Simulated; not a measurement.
# Simulated XPS, UPS and emission spectra of H9CN6Cl, part 3 of 4

Aim: the valence spectrum of H9CN6Cl from He I to hard X-rays, and which orbitals make each feature.

DFT, LDA, plane-wave PAW, default files, scalar-relativistic (the session's first sound run).

So far. Step 2 (The base run): At this level the gap is 4.31 eV on the path. Step 3 (With r²SCAN): At this level the gap is 5.16 eV on the path.

## Step 4: With PBEsol

This step: DFT, PBEsol, plane-wave PAW, default files, scalar-relativistic.

The run is repeated with PBEsol on the same cell, to see how much the levels hang on the functional.

input.yaml reads:

```yaml
crystal:
  lattice:
    - [7.7747996539, 0.0, 0.0]
    - [-3.8873998269, 6.7331740096, 0.0]
    - [0.0, 0.0, 6.857761]
  atoms:
    - { symbol: Cl, position: [0.3333333333, 0.6666666667, 0.25] }
    - { symbol: Cl, position: [0.6666666667, 0.3333333333, 0.75] }
    - { symbol: "N", position: [0.348801, 0.196792, 0.25] }
    - { symbol: "N", position: [0.847991, 0.651199, 0.25] }
    - { symbol: "N", position: [0.803208, 0.152009, 0.25] }
    - { symbol: "N", position: [0.651199, 0.803208, 0.75] }
    - { symbol: "N", position: [0.152009, 0.348801, 0.75] }
    - { symbol: "N", position: [0.196792, 0.847991, 0.75] }
    - { symbol: "N", position: [0.161438, 0.181513, 0.25] }
    - { symbol: "N", position: [0.020075, 0.838562, 0.25] }
    - { symbol: "N", position: [0.818487, 0.979925, 0.25] }
    - { symbol: "N", position: [0.838562, 0.818487, 0.75] }
    - { symbol: "N", position: [0.979925, 0.161438, 0.75] }
    - { symbol: "N", position: [0.181513, 0.020075, 0.75] }
    - { symbol: C, position: [0.0, 0.0, 0.25] }
    - { symbol: C, position: [0.0, 0.0, 0.75] }
    - { symbol: H, position: [0.575097, 0.724926, 0.62908] }
    - { symbol: H, position: [0.149829, 0.424903, 0.62908] }
    - { symbol: H, position: [0.275074, 0.850171, 0.62908] }
    - { symbol: H, position: [0.424903, 0.275074, 0.12908] }
    - { symbol: H, position: [0.850171, 0.575097, 0.12908] }
    - { symbol: H, position: [0.724926, 0.149829, 0.12908] }
    - { symbol: H, position: [0.424903, 0.275074, 0.37092] }
    - { symbol: H, position: [0.850171, 0.575097, 0.37092] }
    - { symbol: H, position: [0.724926, 0.149829, 0.37092] }
    - { symbol: H, position: [0.575097, 0.724926, 0.87092] }
    - { symbol: H, position: [0.149829, 0.424903, 0.87092] }
    - { symbol: H, position: [0.275074, 0.850171, 0.87092] }
    - { symbol: H, position: [0.146824, 0.306014, 0.25] }
    - { symbol: H, position: [0.15919, 0.853176, 0.25] }
    - { symbol: H, position: [0.693986, 0.84081, 0.25] }
    - { symbol: H, position: [0.853176, 0.693986, 0.75] }
    - { symbol: H, position: [0.84081, 0.146824, 0.75] }
    - { symbol: H, position: [0.306014, 0.15919, 0.75] }
kpoints:
  mp_grid: { grid: [3, 3, 4] }
  band_path:
    path:
      - [[0.0, 0.0, 0.0], [0.5, 0.0, 0.0], [0.333333, 0.333333, 0.0], [0.0, 0.0, 0.0], [0.0, 0.0, 0.5], [0.5, 0.0, 0.5], [0.333333, 0.333333, 0.5], [0.0, 0.0, 0.5]]
      - [[0.5, 0.0, 0.5], [0.5, 0.0, 0.0]]
      - [[0.333333, 0.333333, 0.5], [0.333333, 0.333333, 0.0]]
    npoints: 6
scf:
  occupations: { method: fermi_dirac, width: 0.02 }
  n_extra_bands: 40
hamiltonian:
  xc: pbesol
  pseudopotentials: { kind: paw }
output:
  forces: true
  stress: true
  dos:
    projected:
      site_lists:
        Cl1: [0, 1]
        N3: [2, 3, 4, 5, 6, 7]
        N9: [8, 9, 10, 11, 12, 13]
        C15: [14, 15]
        H17: [16, 17, 18, 19, 20, 21, 22, 23, 24, 25, 26, 27]
        H29: [28, 29, 30, 31, 32, 33]
    de: 0.05
    e_range: [-30, 12]
    nscf_kmesh: { grid: [6, 6, 6] }
  fatbands: true
```

On the command line:

```sh
dft run input.yaml --threads 4 --pin off --max-ram 8192MiB --backend cpu --events-out ev --progress --plain --runs-dir out
```

Numbers of over 12 decimals in the logs are rounded to 6 here.

What it wrote:

```text
[...]
Crystal: 34 atoms, lattice volume = 358.997 Å³
Basis set: ecut = 420 eV, 7025 PW (Γ), exchange–correlation on 108×108×96 points (8 copies of the dense FFT grid, shifted against one another)
Bands: 90, of which v1, the nominal top of the filled ones, is band 50 counted from 1 (49 counted from 0)
Symmetry: 12 space group operations
[...]
k-points: 9 of 36
[...]
SCF iter   1: F=—  HF=-7444.705535 eV  |F-HF|=—  |Δ(HF+E_count)|=         —  Δρ=5.74e-3  dr2=1.28e-1  ethr=1.77e-3  ⟨swp⟩=6.0  Hψ=3738  notcnv=0  defer=77
[...]
SCF iter   8: F=-7444.679281 eV  HF=-7444.679281 eV  |F-HF|=4.80e-8  |Δ(HF+E_count)|=   1.33e-7  Δρ=2.97e-6  dr2=3.24e-8  ethr=1.00e-10  ⟨swp⟩=13.7  Hψ=5018  notcnv=0
SCF 1 converged in 8 iterations: F = -7444.679281 eV  dr2 = 3.24e-8
[...]
SCF converged after 8 iterations
Free energy (F): -7444.679281 eV
[...]
Internal energy: -7444.679281 eV  (E = F + TS)
E sigma→0 (E₀):  -7444.679281 eV
Fermi energy:    2.106644 eV
[...]
--- Forces (eV/Å), atoms counted from 1 ---
  atom   1  Cl     0.00000000    -0.00000000     0.00000000
  atom   2  Cl    -0.00000000     0.00000000     0.00000000
  atom   3  N     -0.34598577    -0.17981358     0.00000000
  atom   4  N      0.01726976     0.38953926     0.00000000
  atom   5  N      0.32871601    -0.20972568     0.00000000
  atom   6  N      0.34598577     0.17981358     0.00000000
  atom   7  N     -0.01726976    -0.38953926     0.00000000
  atom   8  N     -0.32871601     0.20972568     0.00000000
  atom   9  N      0.29526627    -0.28457431     0.00000000
  atom  10  N     -0.39408171    -0.11342093     0.00000000
  atom  11  N      0.09881545     0.39799524     0.00000000
  atom  12  N     -0.29526627     0.28457431     0.00000000
  atom  13  N      0.39408171     0.11342093     0.00000000
  atom  14  N     -0.09881545    -0.39799524     0.00000000
  atom  15  C      0.00000000    -0.00000000     0.00000000
  atom  16  C     -0.00000000     0.00000000     0.00000000
  atom  17  H     -0.07294633    -0.09799706    -0.16013728
  atom  18  H     -0.04839478     0.11217190    -0.16013728
  atom  19  H      0.12134111    -0.01417484    -0.16013728
  atom  20  H      0.07294633     0.09799706    -0.16013728
  atom  21  H      0.04839478    -0.11217190    -0.16013728
  atom  22  H     -0.12134111     0.01417484    -0.16013728
  atom  23  H      0.07294633     0.09799706     0.16013728
  atom  24  H      0.04839478    -0.11217190     0.16013728
  atom  25  H     -0.12134111     0.01417484     0.16013728
  atom  26  H     -0.07294633    -0.09799706     0.16013728
  atom  27  H     -0.04839478     0.11217190     0.16013728
  atom  28  H      0.12134111    -0.01417484     0.16013728
  atom  29  H     -0.14792270     0.23755446     0.00000000
  atom  30  H      0.27968955     0.00932759     0.00000000
  atom  31  H     -0.13176685    -0.24688205     0.00000000
  atom  32  H      0.14792270    -0.23755446     0.00000000
  atom  33  H     -0.27968955    -0.00932759     0.00000000
  atom  34  H      0.13176685     0.24688205     0.00000000
  max |Σ_I F_I| component: 1.67e-16 eV/Å
--- Stress (GPa, compression-positive) ---
       -1.563391       0.000001       0.000000
       -0.000001      -1.563391       0.000000
        0.000000       0.000000      -0.891092
  P = ⅓ Tr σ = -1.3393 GPa (-13.393 kbar)
--- Band table (eV; the first three rows and the last of 9) ---
  k-point 0: bands = [... 46 lower, -0.4184, -0.4184, -0.4001, -0.4001, 4.3888, 5.1090, 5.3899, 5.9275, ... 36 higher]
  k-point 1: bands = [... 46 lower, -0.3800, -0.3800, -0.3772, -0.3772, 4.7182, 5.0726, 5.3170, 6.2223, ... 36 higher]
  k-point 2: bands = [... 46 lower, -0.3545, -0.3545, -0.3545, -0.3545, 5.1242, 5.1242, 5.6025, 5.6025, ... 36 higher]
  k-point 8: bands = [... 46 lower, -0.4164, -0.4164, -0.3223, -0.3223, 5.2346, 5.2346, 5.6549, 5.6549, ... 36 higher]
```

Wall time 40 s (4 threads of AMD EPYC 7B13 (Zen 3), shared host); peak memory 1.5 GiB; 2.6 min of CPU time.

This step gave:

| Quantity | Value |
| --- | --- |
| free energy | -7444.6793 eV |
| Fermi energy | 2.107 eV |
| pressure | -1.339 GPa |
| gap on the k-mesh | 4.600 eV |
| share of occupied states in no projected shell | 0.009 of the occupied states in the window |
| gap on the path | 4.560 eV |
| least direct gap on the path | 4.666 eV |
| valence top on path | 0.04 eV |

Electronic bands along the path, in eV, zero at the valence-band maximum; v1 is the highest filled band, c1 the lowest empty one:

```csv
point,v4,v3,v2,v1,c1,c2,c3,c4
Γ,-0.21,-0.21,-0.19,-0.19,4.60,5.32,5.60,6.14
halfway,-0.21,-0.18,-0.17,-0.05,4.63,5.35,5.61,5.78
M,-0.21,-0.18,-0.16,0.04,4.72,5.38,5.45,5.62
halfway,-0.20,-0.18,-0.10,0.02,4.81,5.33,5.39,5.62
K,-0.20,-0.20,-0.03,-0.03,5.05,5.05,5.39,5.62
halfway,-0.18,-0.18,-0.17,-0.03,4.66,5.36,5.61,5.69
Γ,-0.21,-0.21,-0.19,-0.19,4.60,5.32,5.60,6.14
halfway,-0.17,-0.17,-0.17,-0.17,4.93,5.28,5.53,6.43
A,-0.14,-0.14,-0.14,-0.14,5.34,5.34,5.81,5.81
halfway,-0.17,-0.17,-0.15,-0.15,5.39,5.39,5.72,5.72
L,-0.20,-0.20,-0.15,-0.15,5.44,5.44,5.64,5.64
halfway,-0.20,-0.20,-0.13,-0.13,5.44,5.44,5.71,5.71
H,-0.20,-0.20,-0.11,-0.11,5.45,5.45,5.87,5.87
halfway,-0.18,-0.18,-0.14,-0.14,5.40,5.40,5.72,5.72
A,-0.14,-0.14,-0.14,-0.14,5.34,5.34,5.81,5.81
jump to L,-0.20,-0.20,-0.15,-0.15,5.44,5.44,5.64,5.64
halfway,-0.20,-0.19,-0.16,-0.06,4.99,5.40,5.54,5.72
M,-0.21,-0.18,-0.16,0.04,4.72,5.38,5.45,5.62
jump to H,-0.20,-0.20,-0.11,-0.11,5.45,5.45,5.87,5.87
halfway,-0.22,-0.20,-0.09,-0.09,5.31,5.31,5.40,5.55
K,-0.20,-0.20,-0.03,-0.03,5.05,5.05,5.39,5.62
```

Of the projections kept (Cl s, Cl p, N s, N p, C p, H s, not projected), the largest for each band there; the rest of the weight can lie on other orbitals:

```csv
point,v4,v3,v2,v1,c1,c2,c3,c4
Γ,Cl p 0.81,Cl p 0.81,Cl p 0.77,Cl p 0.77,H s 0.55,C p 0.46,C p 0.50,H s 0.35
M,Cl p 0.83,Cl p 0.80,Cl p 0.82,Cl p 0.62,H s 0.51,N p 0.46,H s 0.47,C p 0.51
K,Cl p 0.63,Cl p 0.90,Cl p 0.64,Cl p 0.64,H s 0.49,H s 0.49,N p 0.46,C p 0.51
Γ,Cl p 0.81,Cl p 0.81,Cl p 0.77,Cl p 0.77,H s 0.55,C p 0.46,C p 0.50,H s 0.35
A,Cl p 0.72,Cl p 0.72,Cl p 0.72,Cl p 0.72,C p 0.45,C p 0.45,H s 0.49,H s 0.49
L,Cl p 0.85,Cl p 0.85,Cl p 0.74,Cl p 0.74,C p 0.46,C p 0.46,H s 0.44,H s 0.44
```

This run's widths, added to any smearing of the DOS itself: Gaussian 0.45 eV, Lorentzian 0.05 eV plus 0.03 an eV of depth. Table of intensity by binding energy, zero at the valence-band maximum; values in % of the maximum within 13 eV:

```csv
binding energy (eV),21.2 eV,100 eV,1486.7 eV,5414.7 eV,8047.8 eV
0,53.5,53.8,64.0,28.0,19.6
2,6.17,6.65,2.50,1.33,1.06
4,14.3,10.8,1.31,0.429,0.324
6,13.3,11.7,1.77,0.786,0.649
8,7.52,6.95,1.83,1.24,1.10
10,3.36,4.30,3.45,3.16,2.94
12,-,13.3,70.2,94.9,94.9
14,-,23.3,26.2,18.8,16.1
16,-,8.90,9.61,6.71,5.70
18,-,4.01,5.24,3.72,3.16
20,-,6.97,9.19,6.40,5.41
22,-,1.60,2.10,1.48,1.25
```

Maxima picked by a test of local sharpness, so broad peaks and shoulders can be missing; peaks within 0.45 eV of a curve's cut are left out. Valence peaks, by row:

```csv
photon energy (eV),binding energy (eV),height (% of the maximum within 13 eV),main shell,its share (%)
21.2,8.774,34.63,N 2p,79.08
21.2,6.674,78.84,N 2p,82.41
21.2,4.174,15.96,N 2p,55.73
21.2,1.574,22.82,N 2p,90.07
21.2,0.5739,100,N 2p,73.69
100,20.72,14.6,N 2s,70.9
100,19.02,27.69,N 2s,83.05
100,15.62,15.5,N 2s,55.98
100,13.82,28.45,N 2s,66.89
100,11.92,13.91,Cl 3s,89.29
100,8.824,33.4,N 2p,80.59
100,6.674,68.3,N 2p,93.44
100,4.174,12.04,N 2p,72.64
100,1.574,24.66,N 2p,81.88
100,0.5739,100,N 2p,72.37
1487,20.72,19.27,N 2s,83.92
1487,19.02,36.59,N 2s,98.13
1487,15.62,16.52,N 2s,82.03
1487,13.82,32.05,N 2s,92.71
1487,11.92,73.94,Cl 3s,98.45
1487,9.374,12.23,N 2s,61.96
1487,6.674,8.616,N 2p,76.62
1487,1.574,8.64,N 2s,48.42
1487,0.2239,100,Cl 3p,92.73
5415,20.72,13.31,N 2s,85.33
5415,19.02,25.54,N 2s,98.77
5415,15.62,11.44,N 2s,83.19
5415,13.77,23,N 2s,90.45
5415,11.92,100,Cl 3s,99.24
5415,9.374,8.657,N 2s,61.47
5415,1.574,4.514,N 2s,65.09
5415,0.2239,43.78,Cl 3p,91.92
8048,20.72,11.21,N 2s,85.5
8048,19.02,21.55,N 2s,98.79
8048,15.62,9.682,N 2s,82.97
8048,13.77,19.68,N 2s,89.23
8048,11.92,100,Cl 3s,99.36
8048,9.374,7.52,N 2s,59.73
8048,0.2239,30.76,Cl 3p,90.79
```

Spectra as before, but with a recipe of its own (widths, and in some runs the light), which changes peak heights and what is resolved: Gaussian 0.45 eV, Lorentzian 0.05 eV plus 0.03 times the binding energy, unpolarised light, analyser at 54.7°, Fermi edge at 77 K; some photon energies differ too.

The two runs compared:

```csv
quantity,this run,base run,difference
gap on the path (eV),4.5604,4.3137,0.247
least direct gap on the path (eV),4.6664,4.4428,0.224
gap on the k-mesh (eV),4.6004,4.3555,0.245
```

The two runs differ clearly in the gap on the path: 4.56 eV against 4.31 eV.

At this level the gap is 4.56 eV on the path.

[end of part 3 of 4]

[Logs are printed without paths, hosts, clocks, repeated set-up lines and the standing remarks that a program may print on its own settings, such as how far it seeks lower states.]

[Hosts, paths, dates, database ids (printed as entryN), source tags and the programs' standing remarks are cut or masked in the printed files.]

[Maps of the electrostatic potential energy from the program leave out the sawtooth potential of an applied field or a dipole correction, so their vacuum need not be flat; work functions include it.]

[Peak lists hold at most the 14 tallest peaks of each spectrum; further lines can be left out.]
